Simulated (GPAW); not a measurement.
Two runs on YSb (honeycomb monolayer).

The cell holds 2 atoms: 1 Y and 1 Sb. Its edges and angles: a = 5.052 Å, b = 5.052 Å, c = 11.400 Å, α = 90.0°, β = 90.0°, γ = 120.0°. Vacuum lies along c.

```
Y Sb
1.0
     5.05169    0.00000    0.00000
    -2.52585    4.37489    0.00000
     0.00000    0.00000   11.40000
Y Sb
1 1
Direct
  0.33333 0.66667 0.49972
  0.66667 0.33333 0.50011
```

The structure was relaxed with PBE. The runs that relaxed it are not among those shown. Spin-orbit coupling is left out unless a run names it.

The first (GPAW, one-shot HSE06 on PBE, PAW, 6×6×1 mesh, static) moved the gap on the mesh from 1.68 eV to 2.54 eV.

What gap does the second give (GPAW, one-shot PBE0 on PBE, PAW, 6×6×1 mesh, static)?

3.29 eV, that is +0.75 eV from the first. A hybrid holds a fixed share of exchange, and no screening is computed.

Measured cost of this study's runs, whether or not they are used above (GPAW, YSb, 2 atoms, cutoff 450 eV), all on 8 MPI ranks of Arm Neoverse V2, shared host:

| run | level | k-mesh | wall time |
| --- | --- | --- | --- |
| SCF | PBE | 9×9×1 | 5.3 s |
| hybrid levels | HSE06 on PBE | 6×6×1 | 2.6 s |
| hybrid levels | PBE0 on PBE | 6×6×1 | 2.8 s |

Each time is that of one step. Some steps read the files of earlier runs, which need not all be listed here.

[Paths, hosts, dates, memory and timing lines, banners, echoed tables and standing remarks are left out of the program output.]

[Logs are printed without paths, hosts, clocks, repeated set-up lines and the standing remarks that a program may print on its own settings, such as how far it seeks lower states.]

[Runs of the session that timed out or met a known fault of the program may be left out.]

[Hosts, paths, dates, database ids (printed as entryN), source tags and the programs' standing remarks are cut or masked in the printed files.]
